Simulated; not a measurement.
# How settings change the result for twisted 2H-MoSe2/1T-TaS2 bilayer, 87.80° (78 atoms)

One fixed geometry of twisted 2H-MoSe2/1T-TaS2 bilayer, 87.80° (78 atoms) is solved on a ladder of settings. A setting counts as converged where the r.m.s. difference of forces stays under 1 % of the r.m.s. force.

Program: an electronic-structure code. Level of theory: Kohn-Sham DFT, PBE+D4, PAW (set soft_2, large core), plane waves. Results are calculated unless marked as measured.

This is a report of a sequence of runs, with most program output left out.

## (1) Set-up

The cell holds 78 atoms: 13 Mo, 26 Se, 13 Ta and 26 S. Its edges and angles: a = 11.989 Å, b = 11.989 Å, c = 21.570 Å, α = 90.0°, β = 90.0°, γ = 120.0°. It derives from MoSe2 and TaS2. 2H-MoSe2 (a = 3.29 Å) under 1T-TaS2 (a = 3.36 Å), bilayer, commensurate cell of 13 unit cells a layer, twist 87.80 deg, both strained to the mean lattice constant; facing planes 3.17 Å apart; 12 Å of vacuum; layers as built, displaced by a Gaussian of 0.01 Å. Regions: layer 1, 39 atoms (13 Mo and 26 Se); layer 2, 39 atoms (13 Ta and 26 S). Vacuum lies along c.

What the set-up can't give: The electron count is odd and the run has no spin polarisation, so levels at the top are partly filled by construction. Only the Γ point is sampled in the main run, in a cell whose shortest periodic width is 10 Å. Spin–orbit coupling is left out, which matters for the levels of the heavy elements.

## (2) Plane-wave single point

This run is the reference for what follows, at a cutoff of 420 eV.

input.yaml

```yaml
crystal:
  lattice:
    - [11.9885, 0.0, 0.0]
    - [-5.99425, 10.38235, 0.0]
    - [0.0, 0.0, 21.57]
  atoms:
    - { symbol: Mo, position: [0.12867, 0.18067, 0.35581] }
    - { symbol: Se, position: [0.18052, 0.05255, 0.43316] }
    - { symbol: Se, position: [0.18098, 0.0531, 0.27818] }
    - { symbol: Mo, position: [0.20299, 0.48577, 0.35623] }
    - { symbol: Se, position: [0.25799, 0.3596, 0.43256] }
    - { symbol: Se, position: [0.25522, 0.36002, 0.27791] }
    - { symbol: Mo, position: [0.2831, 0.79381, 0.35579] }
    - { symbol: Se, position: [0.33358, 0.66684, 0.43304] }
[... 66 atom lines left out ...]
    - { symbol: S, position: [0.97324, 0.41013, 0.57944] }
    - { symbol: Ta, position: [0.9235, 0.23161, 0.65083] }
    - { symbol: S, position: [0.10313, 0.35807, 0.72153] }
    - { symbol: S, position: [0.05091, 0.17887, 0.58007] }
kpoints:
  mp_grid: { grid: [1, 1, 1] }
hamiltonian:
  xc: pbe
  dispersion: d4
  pseudopotentials: { kind: paw, core: large }
scf:
  occupations: { method: fermi_dirac, width: 0.05 }
output:
  forces: true
  populations: intrinsic
  dos:
    method: { smearing: { sigma: 0.15 } }
    de: 0.1
    projected:
      site_lists:
        Mo: [Mo]
        S: [S]
        Se: [Se]
        Ta: [Ta]
        layer_1: [0, 1, 2, 3, 4, 5, 6, 7, 8, 9, 10, 11, 12, 13, 14, 15, 16, 17, 18, 19, 20, 21, 22, 23, 24, 25, 26, 27, 28, 29, 30, 31, 32, 33, 34, 35, 36, 37, 38]
        layer_2: [39, 40, 41, 42, 43, 44, 45, 46, 47, 48, 49, 50, 51, 52, 53, 54, 55, 56, 57, 58, 59, 60, 61, 62, 63, 64, 65, 66, 67, 68, 69, 70, 71, 72, 73, 74, 75, 76, 77]
  eigenvalues: true
  write_density: true
  write_potential: true
  volumetric_format: npy
  elf: true
```

The run is started by

```sh
> dft run input.yaml --threads 4 --pin off --max-ram 8192MiB --backend cpu --events-out ev --progress --plain --runs-dir out
```

It took 1.8 min on 4 threads of Arm Neoverse V2, shared host; peak memory 3.4 GiB.

The program notes that potentials were chosen by core size and the exchange-correlation potential is rough where the density is thin.

Read from the output:

* free energy: -284124.9804 eV
* free energy per atom: -3642.6280 eV/atom
* SCF cycles: 23
* r.m.s. force component: 0.1919 eV/Å
* longest force: 0.6532 eV/Å
* Fermi energy: 3.85 eV
* levels partly filled by over 2 per cent: 12

The r.m.s. force component of 0.19 eV/Å sets the scale for the differences below.

## (3) Cutoff 500 eV

The basis is enlarged, to see how much basis error the reference still holds. It goes from 420 to 500 eV.

Edit input.yaml of step 2 so:

```diff
@@ -17,5 +17,5 @@
   forces: true
-  populations: intrinsic
+  populations: true
   dos:
-    method: { smearing: { sigma: 0.15 } }
+    method: { smearing: { sigma: 0.08 } }
     de: 0.1
@@ -30,5 +30,3 @@
   eigenvalues: true
-  write_density: true
-  write_potential: true
-  volumetric_format: npy
-  elf: true
+basis:
+  ecutwfc: "500 eV"
```

The job ended after 1.8 min (4 threads; peak memory 4.2 GiB; 6.8 min of CPU time).

Forces differ from the reference by 0.25 meV/Å r.m.s., 0.13 % of their size, well within a tolerance of 1 %; the energy by -0.48 meV/atom.

## (4) K-mesh 2×2×1

A denser mesh tests the sampling of the Brillouin zone.

Edit input.yaml of step 3 so:

```diff
@@ -8,3 +8,3 @@
 kpoints:
-  mp_grid: { grid: [1, 1, 1] }
+  mp_grid: { grid: [2, 2, 1] }
 hamiltonian:
@@ -19,3 +19,3 @@
   dos:
-    method: { smearing: { sigma: 0.08 } }
+    method: { smearing: { sigma: 0.15 } }
     de: 0.1
@@ -30,3 +30 @@
   eigenvalues: true
-basis:
-  ecutwfc: "500 eV"
```

Wall time 7.5 min (4 threads); peak memory 6.7 GiB.

The program notes that it cut back its work space to fit the memory limit.

Forces differ from the reference by 36 meV/Å r.m.s., 19 % of their size, far over a tolerance of 1 %; the energy by -31 meV/atom. It took 7.5 min and 20 cycles; the reference's time can't be set against it, since the two runs asked for unlike analyses. This is the tighter run, so the reference isn't converged in this setting (nor is this run shown to be).

## (5) Cutoff 250 eV

A lower cutoff means fewer plane waves; the question is what that does to the forces. It goes from 420 to 250 eV.

Edit input.yaml of step 4 so:

```diff
@@ -8,3 +8,3 @@
 kpoints:
-  mp_grid: { grid: [2, 2, 1] }
+  mp_grid: { grid: [1, 1, 1] }
 hamiltonian:
@@ -19,3 +19,3 @@
   dos:
-    method: { smearing: { sigma: 0.15 } }
+    method: { smearing: { sigma: 0.1 } }
     de: 0.1
@@ -30 +30,3 @@
   eigenvalues: true
+basis:
+  ecutwfc: "250 eV"
```

Elapsed: 47 s, on 4 threads; peak memory 1.8 GiB.

The program notes that the cutoff lies under the one recommended for these potentials.

Forces differ from the reference by 12 meV/Å r.m.s., 6.5 % of their size, far over a tolerance of 1 %; the energy by +213 meV/atom. The setting is coarser than the default on purpose.

## (6) Isolated slab (cell lengthened by the program)

Periodic images along the normal couple through the vacuum; this run cuts them off.

Edit input.yaml of step 5 so:

```diff
@@ -7,2 +7,3 @@
     [... the 78 atom lines of step 2 ...]
+  periodic: [true, true, false]
 kpoints:
@@ -19,3 +20,3 @@
   dos:
-    method: { smearing: { sigma: 0.1 } }
+    method: { smearing: { sigma: 0.15 } }
     de: 0.1
@@ -30,3 +31,4 @@
   eigenvalues: true
-basis:
-  ecutwfc: "250 eV"
+  write_density: true
+  write_potential: true
+  volumetric_format: npy
```

Wall time 3.1 min (4 threads); peak memory 6.2 GiB; 12 min of CPU time.

The program notes that it set the height of the cell itself.

Forces differ from the reference by 1.9 meV/Å r.m.s., 0.98 % of their size; the energy by +0.74 meV/atom. It took 3.1 min and 24 cycles; the reference's time can't be set against it, since the two runs asked for unlike analyses.

Read from the output:

```yaml
free_energy: -284124.9226 eV
free_energy_per_atom: -3642.6272 eV/atom
scf_cycles: 24
r_m_s_force_component: 0.1915 eV/Å
longest_force: 0.6551 eV/Å
fermi_energy: -5.052 eV
levels_partly_filled_by_over_2_per_cent: 12
potential_4p5_a_over_the_upper_face: 5.203 eV
potential_4p5_a_under_the_lower_face: 4.9 eV
spilling_of_the_projection: 0.007557
```

Length of the force by element:

| element | coordination | atoms | mean length of the force (eV/Å) | spread | least | most |
| --- | --- | --- | --- | --- | --- | --- |
| Mo | all | 13 | 0.408 | 0.132 | 0.252 | 0.655 |
| S | all | 26 | 0.333 | 0.132 | 0.0876 | 0.630 |
| Se | all | 26 | 0.232 | 0.0806 | 0.102 | 0.459 |
| Ta | all | 13 | 0.285 | 0.132 | 0.141 | 0.619 |

Löwdin charges by element (they lack the spilled electrons, 0.064 e an atom on average):

```csv
element,coordination,atoms,mean charge (e),spread,least,most
Mo,all,13,0.317,0.003,0.312,0.321
S,all,26,-0.196,0.0088,-0.214,-0.174
Se,all,26,-0.0622,0.0082,-0.0779,-0.0454
Ta,all,13,0.586,0.0055,0.578,0.594
```

By region:

```csv
region,atoms,mean length of the force (eV/Å)
layer 1,39,0.291
layer 2,39,0.317
```

States in the cell by windows of 0.5 eV, zero at the Fermi level; the larger projections on atomic orbitals stand beside the total:

| from (eV) | to (eV) | total | layer 1 | layer 2 | Se p | S p | Mo d | Ta d |
| --- | --- | --- | --- | --- | --- | --- | --- | --- |
| -10 | -7 | 0.0 | 0.0 | 0.0 | 0.0 | 0.0 | 0.0 | 0.0 |
| -7 | -6.5 | 3.4 | 0.1 | 3.3 | 0.1 | 1.9 | 0.0 | 0.9 |
| -6.5 | -6 | 10.7 | 0.4 | 10.2 | 0.3 | 6.0 | 0.1 | 2.7 |
| -6 | -5.5 | 20.3 | 14.4 | 5.7 | 10.4 | 3.4 | 2.7 | 1.6 |
| -5.5 | -5 | 37.3 | 17.0 | 19.9 | 11.6 | 13.8 | 4.9 | 4.6 |
| -5 | -4.5 | 22.4 | 7.4 | 14.6 | 4.4 | 10.0 | 2.8 | 3.3 |
| -4.5 | -4 | 41.0 | 21.3 | 19.2 | 13.2 | 12.1 | 5.3 | 6.1 |
| -4 | -3.5 | 40.5 | 15.4 | 24.7 | 10.0 | 15.6 | 4.8 | 8.3 |
| -3.5 | -3 | 31.4 | 13.9 | 17.1 | 8.7 | 12.4 | 5.0 | 3.6 |
| -3 | -2.5 | 36.0 | 21.4 | 13.9 | 13.5 | 12.1 | 7.4 | 1.4 |
| -2.5 | -2 | 35.2 | 18.3 | 16.4 | 12.8 | 13.3 | 4.7 | 2.6 |
| -2 | -1.5 | 27.1 | 22.2 | 4.6 | 14.9 | 4.1 | 6.8 | 0.4 |
| -1.5 | -1 | 14.8 | 14.1 | 0.6 | 4.3 | 0.4 | 9.3 | 0.1 |
| -1 | -0.5 | 17.2 | 13.2 | 3.7 | 4.0 | 3.5 | 9.0 | 0.2 |
| -0.5 | 0 | 16.2 | 0.6 | 15.1 | 0.2 | 5.1 | 0.4 | 9.7 |
| 0 | 0.5 | 13.0 | 0.2 | 12.5 | 0.0 | 3.6 | 0.1 | 8.8 |
| 0.5 | 1 | 2.0 | 0.3 | 1.6 | 0.1 | 0.5 | 0.2 | 1.0 |
| 1 | 1.5 | 29.9 | 20.6 | 8.5 | 5.9 | 2.7 | 14.3 | 5.6 |
| 1.5 | 2 | 30.5 | 24.7 | 4.7 | 7.8 | 1.2 | 16.1 | 3.4 |

Between -26 and -10 eV lie 104 more states.

The stored curve holds about 457 of the 663 electrons; the rest, give or take the few that broadening carries across the Fermi level, lie in deeper levels below its range.

The levels nearest the highest filled one (over half full), pooled over k-points and spins:

```
level less the highest filled one (eV)  occupation
                               -0.0473        1.95
                               -0.0279        1.93
                               -0.0195        1.92
                               -0.0163        1.91
                               -0.0094        1.90
                                     0        1.88
                                 0.203       0.416
                                 0.219       0.319
                                 0.238        0.23
                                 0.245       0.205
                                 0.251       0.183
                                 0.261       0.153
```

Planar average of the electrostatic potential energy along the normal, with the Fermi level as zero, after a running mean with a triangular window 4 Å wide at its base:

```
height (Å)  potential energy (eV)
       0.0                   4.90
       1.2                   4.90
       2.4                   4.89
       3.7                   4.13
       4.9                  -1.05
       6.1                  -8.41
       7.3                 -11.31
       8.5                 -10.55
       9.9                  -4.82
      11.0                  -0.24
      12.2                  -3.99
      13.4                  -9.73
      14.6                  -9.71
      16.0                  -2.87
      17.2                   3.06
      18.4                   5.09
      19.6                   5.20
      20.8                   5.20
      22.1                   5.20
      23.3                   5.20
      24.5                   5.20
      25.7                   5.20
      26.9                   5.20
      28.2                   5.20
      29.4                   5.20
      30.6                   5.19
      31.8                   5.11
      33.0                   4.97
      34.3                   4.90
      35.5                   4.90
      36.7                   4.90
      37.9                   4.90
      39.1                   4.90
      40.5                   4.90
      41.7                   4.90
      42.9                   4.90
```

## (7) Accuracy low

The program's preset is set to low. The cutoff stays at 420 eV, so this doesn't test the plane-wave basis.

Edit input.yaml of step 6 so:

```diff
@@ -7,3 +7,2 @@
     [... the 78 atom lines of step 2 ...]
-  periodic: [true, true, false]
 kpoints:
@@ -20,3 +19,3 @@
   dos:
-    method: { smearing: { sigma: 0.15 } }
+    method: { smearing: { sigma: 0.08 } }
     de: 0.1
@@ -31,4 +30,2 @@
   eigenvalues: true
-  write_density: true
-  write_potential: true
-  volumetric_format: npy
+accuracy: low
```

It took 96 s on 4 threads; peak memory 3.4 GiB; 6.1 min of CPU time.

Forces differ from the reference by 0.001 meV/Å r.m.s., 4.0e-4 % of their size. The change had no effect here: energy, forces and cycles are those of the reference.

## (8) The ladder side by side

Differences are against the plane-wave reference (Kohn-Sham DFT, PBE+D4, PAW (set soft_2, large core), plane waves), whose r.m.s. force component is 0.192 eV/Å. Energies are set beside the reference only for runs with its functional, potentials and electron count. Times are for 4 threads of Arm Neoverse V2, shared host. The reference's time includes ELF and grids, which some other runs skip.

```
                                           run  Δ force, r.m.s. (meV/Å)  share of r.m.s. force (%)  Δ energy (meV/atom)  cycles     time  host memory (GiB)
                                     reference                        -                          -                    -      23  1.8 min                3.4
                                 cutoff 500 eV                    0.251                      0.131               -0.480      23  1.8 min                4.2
                                  k-mesh 2×2×1                     35.9                       18.7                -30.8      20  7.5 min                6.7
                                 cutoff 250 eV                     12.5                       6.49                  213      23     47 s                1.8
isolated slab (cell lengthened by the program)                     1.88                      0.977                0.741      24  3.1 min                6.2
                                  accuracy low                    0.001                     4.0e-4                    0      23     96 s                3.4
```

[end of part 1 of 2]

[Logs are printed without paths, hosts, clocks, repeated set-up lines and the standing remarks that a program may print on its own settings, such as how far it seeks lower states.]

[Hosts, paths, dates, database ids (printed as entryN), source tags and the programs' standing remarks are cut or masked in the printed files.]
